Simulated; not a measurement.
# Pd(100) / 4 layers LiF / Pd(100): current against voltage

Wanted: I(V), the biased transmission and the potential profile of Pd(100) / 4 layers LiF / Pd(100).

Calculated with an electronic-structure code; plane-wave DFT, PBE+D3(BJ), PAW files; relaxation of a short slab with its lowest layers held; PAW set soft_1, in the first sound run; inputs show where later runs differ.

### Step 1. The structure

The cell holds 16 atoms: 8 Pd, 4 F and 4 Li. Cell: a = 2.751 Å, b = 2.751 Å, c = 38.720 Å, α = 90.0°, β = 90.0°, γ = 90.0°. It derives from LiF and Pd. Vacuum lies along c.

### Step 2. Relaxation of a short slab

The distances at the junction aren't known in advance. A short slab of four layers a side finds them cheaply; its lowest layers are held. D3(BJ) dispersion is added in case the barrier binds weakly; it also acts between the metal's atoms, where it tends to overbind.

The input, input.yaml:

```yaml
crystal:
  lattice:
    - [2.7505039575, 0.0, 0.0]
    - [0.0, 2.7505039575, 0.0]
    - [0.0, 0.0, 38.7198534938]
  atoms:
    - { symbol: Pd, position: [0.5, 0.5, 0.154959264] }
    - { symbol: Pd, position: [0.0, 0.0, 0.2051893094] }
    - { symbol: Pd, position: [0.5, 0.5, 0.2554193549] }
    - { symbol: Pd, position: [0.0, 0.0, 0.3056494003] }
    - { symbol: F, position: [0.0, 0.0, 0.3805463779] }
    - { symbol: Li, position: [0.5, 0.5, 0.3805463779] }
    - { symbol: F, position: [0.5, 0.5, 0.434355582] }
    - { symbol: Li, position: [0.0, 0.0, 0.434355582] }
    - { symbol: F, position: [0.0, 0.0, 0.488164786] }
    - { symbol: Li, position: [0.5, 0.5, 0.488164786] }
    - { symbol: F, position: [0.5, 0.5, 0.5419739901] }
    - { symbol: Li, position: [0.0, 0.0, 0.5419739901] }
    - { symbol: Pd, position: [0.5, 0.5, 0.6168709677] }
    - { symbol: Pd, position: [0.0, 0.0, 0.6671010131] }
    - { symbol: Pd, position: [0.5, 0.5, 0.7173310586] }
    - { symbol: Pd, position: [0.0, 0.0, 0.767561104] }
kpoints:
  mp_grid: { grid: [9, 9, 1] }
hamiltonian:
  xc: pbe
  dispersion: d3bj
  pseudopotentials: { kind: paw, paw: { folder: soft_1 } }
scf:
  occupations: { method: fermi_dirac, width: 0.1 }
relax:
  f_tol: 0.03
  max_steps: 80
  constraints: [{ sites: [0, 1] }]
output:
  write_potential: true
  write_density: true
  volumetric_format: npy
```

Started as:

```bash
$ dft run input.yaml --threads 4 --pin off --max-ram 15360MiB --backend cpu --events-out ev --progress --plain --runs-dir out
```

Numbers of over 12 decimals in the logs are rounded to 6 here.

The program printed:

```text
Warning: crystal.symmetry: narrowed to the stabiliser of the relax constraints — unitary ops 16 → 8; lowered at sites 0, 1, 14, 15 (the operations that carried what is held of a site onto what its image site leaves free; the constrained walk keeps no symmetry that its constraints do not admit)
Engine: dft, aarch64-unknown-linux-gnu
Pseudopotentials: kind: paw
Pseudopotential: Pd, paw, valence charge 18, recommended cutoff 420 eV (normal), soft_1/Pd.paw
Pseudopotential: F, paw, valence charge 7, recommended cutoff 420 eV (normal), soft_1/F.paw
Pseudopotential: Li, paw, valence charge 3, recommended cutoff 420 eV (normal), soft_1/Li.paw
Functional definition: PBE
  parameter kappa = 0.804
  parameter beta = 0.066725
  exchange = pbe_x(kappa = kappa, mu = beta*pi^2/3)
  correlation = pbe_c(beta = beta)
Crystal: 16 atoms, lattice volume = 292.926 Å³
Basis set: ecut = 420 eV, 5829 PW (Γ), exchange–correlation on 40×40×540 points (8 copies of the dense FFT grid, shifted against one another)
Bands: 111, of which v1, the nominal top of the filled ones, is band 92 counted from 1 (91 counted from 0)
Symmetry: 8 space group operations
k-points: 15 of 81
Non-local potential: Pd, projectors of the file, l = 0: 2, l = 1: 2, l = 2: 2, l = 3: 1
Non-local potential: F, projectors of the file, l = 0: 2, l = 1: 2, l = 2: 1
Non-local potential: Li, projectors of the file, l = 0: 3, l = 1: 2, l = 2: 1
PAW form: soft (Blöchl's): semilocal exchange-correlation on the pseudo side does not see the compensation charge
PAW one-centre angular grid: Pd, 590 points (default); XC on 64 Gauss nodes
PAW one-centre angular grid: F, 110 points (default); XC on 64 Gauss nodes
PAW one-centre angular grid: Li, 110 points (default); XC on 96 Gauss nodes
Initial density: superposition of atomic densities (neutral atoms: chi_scale 0, normalization atom)
Initial wavefunctions: pseudopotential atomic-orbital guess
Functional: x = pbe(κ = 0.804, μ = 0.219515), c = pbe(β = 0.066725)
SCF iter   1: F=—  HF=-59867.492957 eV  |F-HF|=—  |Δ(HF+E_count)|=         —  Δρ=1.58e-1  dr2=5.52e2  ethr=3.10e-3  ⟨swp⟩=8.9  Hψ=7234  notcnv=0  defer=20
preconditioner: auto → LDOS  [metal: Δε(μ)=0.050 eV  Ē_g=8.036 eV  σ=0.100 eV  W_gap=0.12  n_scr=82 (ndim 8)  ℏωp=22.1 eV  f_vac=0.316  D(μ)=13.10/eV (n_scr^D=118)  β→1.0]
SCF iter   2: F=—  HF=-59862.762516 eV  |F-HF|=—  |Δ(HF+E_count)|=    4.73e0  Δρ=1.30e-1  dr2=4.44e1  ethr=3.10e-3  ⟨swp⟩=3.5  Hψ=4396  notcnv=0  defer=64
SCF iter   3: F=—  HF=-59853.116455 eV  |F-HF|=—  |Δ(HF+E_count)|=    9.65e0  Δρ=1.23e-1  dr2=5.47e2  ethr=3.10e-3  ⟨swp⟩=3.2  Hψ=4212  notcnv=0  defer=126  recentre
SCF iter   4: F=—  HF=-59851.652679 eV  |F-HF|=—  |Δ(HF+E_count)|=    1.46e0  Δρ=3.43e-2  dr2=4.26e0  ethr=3.10e-3  ⟨swp⟩=2.3  Hψ=2864  notcnv=0  defer=100
SCF iter   5: F=—  HF=-59850.898972 eV  |F-HF|=—  |Δ(HF+E_count)|=   7.54e-1  Δρ=1.07e-2  dr2=1.10e0  ethr=2.31e-3  ⟨swp⟩=2.3  Hψ=2847  notcnv=0  defer=104
SCF iter   6: F=—  HF=-59850.790503 eV  |F-HF|=—  |Δ(HF+E_count)|=   1.08e-1  Δρ=3.40e-3  dr2=5.12e-1  ethr=5.96e-4  ⟨swp⟩=2.2  Hψ=2680  notcnv=0  defer=99
SCF iter   7: F=—  HF=-59850.745196 eV  |F-HF|=—  |Δ(HF+E_count)|=   4.53e-2  Δρ=3.63e-3  dr2=2.51e-1  ethr=2.78e-4  ⟨swp⟩=2.5  Hψ=1942  notcnv=0  defer=99
SCF iter   8: F=—  HF=-59850.721639 eV  |F-HF|=—  |Δ(HF+E_count)|=   2.36e-2  Δρ=2.79e-3  dr2=1.99e-1  ethr=1.37e-4  ⟨swp⟩=1.5  Hψ=1947  notcnv=0  defer=104
SCF iter   9: F=—  HF=-59850.708281 eV  |F-HF|=—  |Δ(HF+E_count)|=   1.34e-2  Δρ=2.33e-3  dr2=1.64e-1  ethr=1.08e-4  ⟨swp⟩=1.2  Hψ=1559  notcnv=0  defer=104
SCF iter  10: F=—  HF=-59850.699588 eV  |F-HF|=—  |Δ(HF+E_count)|=   8.69e-3  Δρ=1.85e-3  dr2=1.33e-1  ethr=8.89e-5  ⟨swp⟩=1.4  Hψ=1936  notcnv=0  defer=102
SCF iter  11: F=—  HF=-59850.675963 eV  |F-HF|=—  |Δ(HF+E_count)|=   2.36e-2  Δρ=1.38e-3  dr2=3.23e-2  ethr=7.23e-5  ⟨swp⟩=2.5  Hψ=2010  notcnv=0  defer=102
SCF iter  12: F=—  HF=-59850.665859 eV  |F-HF|=—  |Δ(HF+E_count)|=   1.01e-2  Δρ=5.98e-4  dr2=1.57e-3  ethr=1.75e-5  ⟨swp⟩=2.2  Hψ=2456  notcnv=0  defer=115
SCF iter  13: F=—  HF=-59850.665122 eV  |F-HF|=—  |Δ(HF+E_count)|=   7.37e-4  Δρ=2.68e-4  dr2=4.96e-4  ethr=8.52e-7  ⟨swp⟩=2.4  Hψ=2138  notcnv=0  defer=115
SCF iter  14: F=—  HF=-59850.665143 eV  |F-HF|=—  |Δ(HF+E_count)|=   2.10e-5  Δρ=1.13e-4  dr2=1.57e-4  ethr=2.70e-7  ⟨swp⟩=2.0  Hψ=1964  notcnv=0  defer=115
SCF iter  15: F=—  HF=-59850.665145 eV  |F-HF|=—  |Δ(HF+E_count)|=   1.23e-6  Δρ=4.30e-5  dr2=2.35e-5  ethr=8.51e-8  ⟨swp⟩=2.0  Hψ=1867  notcnv=0  defer=115
SCF iter  16: F=-59850.665143 eV  HF=-59850.665146 eV  |F-HF|=2.21e-6  |Δ(HF+E_count)|=   1.12e-6  Δρ=1.94e-5  dr2=3.33e-6  ethr=1.22e-8  ⟨swp⟩=11.3  Hψ=12788  notcnv=0
SCF 1 converged in 16 iterations: F = -59850.665143 eV  dr2 = 3.33e-6
  Residual-converged pass: ⟨swp⟩=1.0  Hψ=1725  notcnv=0  max |occ|·‖R‖ = 7.1e-9 eV (tolerance 1.0e-8 eV)  dr2=3.33e-6  dr2_onsite=7.51e-8  max |Δocc| = 1.5e-11
  greatest PAW one-centre occupation: 1.000 electrons in one spin orbital (limit 2), on the Li atom at site 9 (counted from 0), in its partial waves of l = 0
relax step   1: F+E_penalty+E_count = -59850.66514345 eV  Δ(F+E_penalty+E_count) = +0.000e0 eV  max|allowed force component| = 1.656e-1 eV/Å  Δτ_max = 0.0000 Å  (16 SCF iters, dr2 threshold 2.25e-5 eV, accepted)
Initial density: handed on by an earlier stage of this run
Initial wavefunctions: those handed on with the density
SCF iter   1: F=—  HF=-59850.875516 eV  |F-HF|=—  |Δ(HF+E_count)|=         —  Δρ=1.68e-2  dr2=8.96e0  ethr=3.10e-3  ⟨swp⟩=5.0  Hψ=4532  notcnv=0  defer=67
preconditioner: auto → LDOS  [metal: Δε(μ)=0.007 eV  Ē_g=9.997 eV  σ=0.100 eV  W_gap=0.02  n_scr=82 (ndim 8)  ℏωp=23.0 eV  f_vac=0.319  D(μ)=16.49/eV (n_scr^D=146)  β→1.0]
SCF iter   2: F=—  HF=-59850.804487 eV  |F-HF|=—  |Δ(HF+E_count)|=   7.10e-2  Δρ=9.25e-3  dr2=7.38e-1  ethr=3.10e-3  ⟨swp⟩=2.1  Hψ=2599  notcnv=0  defer=98
SCF iter   3: F=—  HF=-59850.722707 eV  |F-HF|=—  |Δ(HF+E_count)|=   8.18e-2  Δρ=5.47e-3  dr2=1.15e-1  ethr=4.01e-4  ⟨swp⟩=2.3  Hψ=2850  notcnv=0  defer=105
SCF iter   4: F=—  HF=-59850.696009 eV  |F-HF|=—  |Δ(HF+E_count)|=   2.67e-2  Δρ=8.88e-4  dr2=4.54e-3  ethr=6.26e-5  ⟨swp⟩=2.3  Hψ=2765  notcnv=0  defer=103
SCF iter   5: F=—  HF=-59850.695303 eV  |F-HF|=—  |Δ(HF+E_count)|=   7.06e-4  Δρ=4.24e-4  dr2=1.64e-3  ethr=2.47e-6  ⟨swp⟩=2.0  Hψ=2330  notcnv=0  defer=103
SCF iter   6: F=—  HF=-59850.694663 eV  |F-HF|=—  |Δ(HF+E_count)|=   6.40e-4  Δρ=2.82e-4  dr2=5.91e-4  ethr=8.93e-7  ⟨swp⟩=1.2  Hψ=1573  notcnv=0  defer=103
[...]
SCF iter   8: F=—  HF=-59850.710731 eV  |F-HF|=—  |Δ(HF+E_count)|=   2.46e-6  Δρ=5.59e-5  dr2=2.46e-5  ethr=6.58e-8  ⟨swp⟩=1.5  Hψ=1756  notcnv=0  defer=105
SCF iter   9: F=—  HF=-59850.710412 eV  |F-HF|=—  |Δ(HF+E_count)|=   3.18e-4  Δρ=2.05e-5  dr2=8.60e-6  ethr=1.34e-8  ⟨swp⟩=2.1  Hψ=2487  notcnv=0  defer=98
SCF iter  10: F=—  HF=-59850.710413 eV  |F-HF|=—  |Δ(HF+E_count)|=   3.49e-7  Δρ=1.42e-5  dr2=2.69e-6  ethr=4.68e-9  ⟨swp⟩=1.9  Hψ=1630  notcnv=0  defer=98
SCF iter  11: F=—  HF=-59850.710413 eV  |F-HF|=—  |Δ(HF+E_count)|=   6.06e-8  Δρ=4.19e-6  dr2=1.08e-7  ethr=1.46e-9  ⟨swp⟩=1.9  Hψ=1636  notcnv=0  defer=98
SCF iter  12: F=-59850.710413 eV  HF=-59850.710413 eV  |F-HF|=3.43e-8  |Δ(HF+E_count)|=   4.04e-8  Δρ=1.95e-6  dr2=5.47e-8  ethr=5.43e-11  ⟨swp⟩=10.0  Hψ=11295  notcnv=0
SCF 3 converged in 12 iterations: F = -59850.710413 eV  dr2 = 5.47e-8
relax step   3: F+E_penalty+E_count = -59850.71041279 eV  Δ(F+E_penalty+E_count) = -1.577e-2 eV  max|allowed force component| = 1.166e-1 eV/Å  Δτ_max = 0.1892 Å  (12 SCF iters, accepted)
[...]
relax step   4: F+E_penalty+E_count = -59850.72340392 eV  Δ(F+E_penalty+E_count) = -1.299e-2 eV  max|allowed force component| = 8.847e-2 eV/Å  Δτ_max = 0.1956 Å  (11 SCF iters, dr2 threshold 1.46e-6 eV, accepted)
[...]
relax step   5: F+E_penalty+E_count = -59850.72758433 eV  Δ(F+E_penalty+E_count) = -4.180e-3 eV  max|allowed force component| = 3.333e-2 eV/Å  Δτ_max = 0.1165 Å  (9 SCF iters, dr2 threshold 4.50e-6 eV, accepted)
SCF iter   1: F=—  HF=-59850.739702 eV  |F-HF|=—  |Δ(HF+E_count)|=         —  Δρ=3.33e-3  dr2=1.17e-1  ethr=1.94e-3  ⟨swp⟩=3.9  Hψ=3279  notcnv=0  defer=104
preconditioner: auto → LDOS  [metal: Δε(μ)=0.017 eV  Ē_g=10.108 eV  σ=0.100 eV  W_gap=0.04  n_scr=82 (ndim 8)  ℏωp=23.0 eV  f_vac=0.328  D(μ)=16.82/eV (n_scr^D=154)  β→1.0]
SCF iter   2: F=—  HF=-59850.737041 eV  |F-HF|=—  |Δ(HF+E_count)|=   2.66e-3  Δρ=2.37e-3  dr2=4.63e-2  ethr=6.35e-5  ⟨swp⟩=2.0  Hψ=2860  notcnv=0  defer=109
SCF iter   3: F=—  HF=-59850.730051 eV  |F-HF|=—  |Δ(HF+E_count)|=   6.99e-3  Δρ=6.62e-4  dr2=2.37e-3  ethr=2.52e-5  ⟨swp⟩=2.0  Hψ=2775  notcnv=0  defer=109
SCF iter   4: F=—  HF=-59850.729757 eV  |F-HF|=—  |Δ(HF+E_count)|=   2.94e-4  Δρ=1.67e-4  dr2=3.41e-4  ethr=1.29e-6  ⟨swp⟩=3.0  Hψ=2954  notcnv=0  defer=109
SCF iter   5: F=—  HF=-59850.729739 eV  |F-HF|=—  |Δ(HF+E_count)|=   1.82e-5  Δρ=6.64e-5  dr2=5.40e-5  ethr=1.85e-7  ⟨swp⟩=2.0  Hψ=2216  notcnv=0  defer=109
SCF iter   6: F=—  HF=-59850.729214 eV  |F-HF|=—  |Δ(HF+E_count)|=   5.25e-4  Δρ=3.96e-5  dr2=1.24e-5  ethr=2.93e-8  ⟨swp⟩=2.1  Hψ=2139  notcnv=0  defer=110
SCF iter   7: F=—  HF=-59850.729214 eV  |F-HF|=—  |Δ(HF+E_count)|=   7.90e-8  Δρ=2.37e-5  dr2=4.42e-6  ethr=6.72e-9  ⟨swp⟩=1.9  Hψ=1843  notcnv=0  defer=110
SCF iter   8: F=—  HF=-59850.729214 eV  |F-HF|=—  |Δ(HF+E_count)|=   1.43e-8  Δρ=1.38e-5  dr2=1.45e-6  ethr=2.40e-9  ⟨swp⟩=1.9  Hψ=1807  notcnv=0  defer=110
SCF iter   9: F=—  HF=-59850.729214 eV  |F-HF|=—  |Δ(HF+E_count)|=   5.28e-9  Δρ=4.32e-6  dr2=1.04e-7  ethr=7.87e-10  ⟨swp⟩=2.0  Hψ=1917  notcnv=0  defer=109
SCF iter  10: F=-59850.729214 eV  HF=-59850.729214 eV  |F-HF|=2.77e-9  |Δ(HF+E_count)|=   2.38e-8  Δρ=1.61e-6  dr2=1.22e-8  ethr=5.43e-11  ⟨swp⟩=9.5  Hψ=10465  notcnv=0
SCF 6 converged in 10 iterations: F = -59850.729214 eV  dr2 = 1.22e-8
relax step   6: F+E_penalty+E_count = -59850.72921420 eV  Δ(F+E_penalty+E_count) = -1.630e-3 eV  max|allowed force component| = 2.192e-2 eV/Å  Δτ_max = 0.0432 Å  (10 SCF iters, accepted)
NSCF: frozen V_eff on 15 k-points
the band table was solved once a step of the walk had ended and its energy, with any forces and stress, was formed, with the checks that follow a solve (8714 applications of the Hamiltonian). They found nothing against the state; the energy, forces and stress were not computed again (output.eigenvalues in the input reference)
WARN: The output density's exchange-correlation potential varies sharply where the density is thin. Do not read a vacuum level from v_tot or v_xc, or from such a field of the output density. On a cell that repeats whose density bears no net charge and no dipole along the vacuum's axis use v_es (v_loc + v_h of the components); under efield.dipole_correction with no amplitude use v_es + v_field, which holds any externa [...]
SCF converged after 10 iterations
Free energy (F): -59850.729214 eV
Harris-Foulkes:  -59850.729214 eV  (|F-HF|=2.77e-9)
Internal energy: -59850.204162 eV  (E = F + TS)
E sigma→0 (E₀):  -59850.466688 eV
Entropy (-TS):   -0.525052 eV (-32.816 meV/atom)
Fermi energy:    7.089331 eV
--- Per-component energies (eV) ---
  E_band       = -3272.260331
  E_kinetic    = 4455.761051
  E_local      = -260361.536969  (includes V_loc(G=0)·N_el)
  E_nonlocal   = 3240.089471
  E_hartree    = 127509.320042
  E_xc         = -1453.433102
  E_vxc        = -1844.155215  (∫ρ·V_xc dr)
  E_paw        = -31407.295990  (= ΣΔE_a)
  E_vpaw       = -3781.065070  (= ΣTr[D̂ρ^β])
  E_aug_tail   = 0.005873  (compensation charges beyond the density's cutoff)
  E_ewald      = 98172.590573
  E_disp       = -5.705111  (pairwise vdW)
  E_smearing   = -0.525052  (= −TS)
  E_closure    = 0.000000  (closes the sum)
  Σ components = -59850.729214   (vs F -59850.729214, Δ=0.00e0)
--- Forces (eV/Å), atoms counted from 1 ---
  atom   1  Pd    -0.00000000     0.00000000    -0.00620210
  atom   2  Pd     0.00000000     0.00000000     0.00181521
  atom   3  Pd    -0.00000000     0.00000000     0.00354700
  atom   4  Pd    -0.00000000     0.00000000     0.00222050
  atom   5  F      0.00000000     0.00000000    -0.01272725
  atom   6  Li     0.00000000     0.00000000     0.02191513
  atom   7  F      0.00000000     0.00000000    -0.00253839
  atom   8  Li     0.00000000     0.00000000     0.00210383
  atom   9  F      0.00000000     0.00000000    -0.00292948
  atom  10  Li     0.00000000     0.00000000    -0.00018398
  atom  11  F     -0.00000000     0.00000000     0.01096445
  atom  12  Li    -0.00000000     0.00000000    -0.02058037
  atom  13  Pd     0.00000000     0.00000000     0.00159077
  atom  14  Pd    -0.00000000     0.00000000    -0.00229794
  atom  15  Pd    -0.00000000     0.00000000     0.00195037
  atom  16  Pd    -0.00000000     0.00000000     0.00131534
  max |Σ_I F_I| component: 3.69e-5 eV/Å
--- Band table (eV; the first three rows and the last of 15) ---
  k-point 0: bands = [... 88 lower, 6.4931, 6.4931, 6.9122, 6.9123, 7.0735, 7.0735, 7.1812, 7.1812, ... 15 higher]
  k-point 1: bands = [... 88 lower, 6.7022, 6.7023, 6.7268, 6.7269, 6.9731, 6.9733, 7.1079, 7.1118, ... 15 higher]
  k-point 2: bands = [... 88 lower, 6.4446, 6.4447, 6.5738, 6.5740, 7.0171, 7.0175, 7.1656, 7.1659, ... 15 higher]
  k-point 14: bands = [... 88 lower, 7.4846, 7.4848, 7.5602, 7.5606, 10.7513, 10.7520, 11.9754, 11.9760, ... 15 higher]
--- Relaxed structure (6 steps of the walk, 6 accepted, 0 SCFs on fresh bases) ---
  F+E_penalty+E_count = -59850.72921420 eV   max|allowed force component| = 2.192e-2 eV/Å
  atoms:
    - { symbol: Pd, position: [0.500000, 0.500000, 0.154959264] }
    - { symbol: Pd, position: [0.0, 0.0, 0.2051893094] }
    - { symbol: Pd, position: [0.500000, 0.500000, 0.255451] }
    - { symbol: Pd, position: [0, 0.0, 0.305842] }
    - { symbol: F, position: [0, 0.0, 0.373491] }
    - { symbol: Li, position: [0.500000, 0.500000, 0.372899] }
    - { symbol: F, position: [0.500000, 0.500000, 0.426193] }
    - { symbol: Li, position: [0, 0.0, 0.426270] }
    - { symbol: F, position: [0, 0.0, 0.479085] }
    - { symbol: Li, position: [0.500000, 0.500000, 0.478912] }
    - { symbol: F, position: [0.500000, 0.500000, 0.531744] }
    - { symbol: Li, position: [0, 0.0, 0.532252] }
    - { symbol: Pd, position: [0.500000, 0.500000, 0.599217] }
    - { symbol: Pd, position: [0, 0.0, 0.649613] }
    - { symbol: Pd, position: [0.500000, 0.500000, 0.699878] }
    - { symbol: Pd, position: [0, 0.0, 0.750133] }
```

It took 2 min on 4 threads of Arm Neoverse V1, shared host; peak memory 1.1 GiB; 7.8 min of CPU time.

Step by step:

| step | energy less that of the first step (eV) | largest force component (eV/Å) |
| --- | --- | --- |
| 1 | 0.0000 | 0.1656 |
| 2 | -0.0295 | 0.0542 |
| 3 | -0.0453 | 0.1166 |
| 4 | -0.0583 | 0.0885 |
| 5 | -0.0624 | 0.0333 |
| 6 | -0.0641 | 0.0219 |

The atoms that moved most (Å):

| atom | dx | dy | dz | length |
| --- | --- | --- | --- | --- |
| Pd13 | 0.000 | 0.000 | -0.684 | 0.684 |
| Pd14 | 0.000 | 0.000 | -0.677 | 0.677 |
| Pd15 | 0.000 | 0.000 | -0.676 | 0.676 |
| Pd16 | 0.000 | 0.000 | -0.675 | 0.675 |
| F11 | 0.000 | 0.000 | -0.396 | 0.396 |
| Li12 | 0.000 | 0.000 | -0.376 | 0.376 |
| Li10 | 0.000 | 0.000 | -0.358 | 0.358 |
| F9 | 0.000 | 0.000 | -0.352 | 0.352 |

Numbers from this step:

```
free energy             : -59850.7292 eV
energy at zero smearing : -59850.4667 eV
Fermi energy            : 7.089 eV
```

The largest force component on a free atom ends at 0.022 eV/Å, under the tolerance of 0.03, after 6 steps.

(Part 1 of 2 ends here.)

[Logs are printed without paths, hosts, clocks, repeated set-up lines and the standing remarks that a program may print on its own settings, such as how far it seeks lower states.]

[Hosts, paths, dates, database ids (printed as entryN), source tags and the programs' standing remarks are cut or masked in the printed files.]
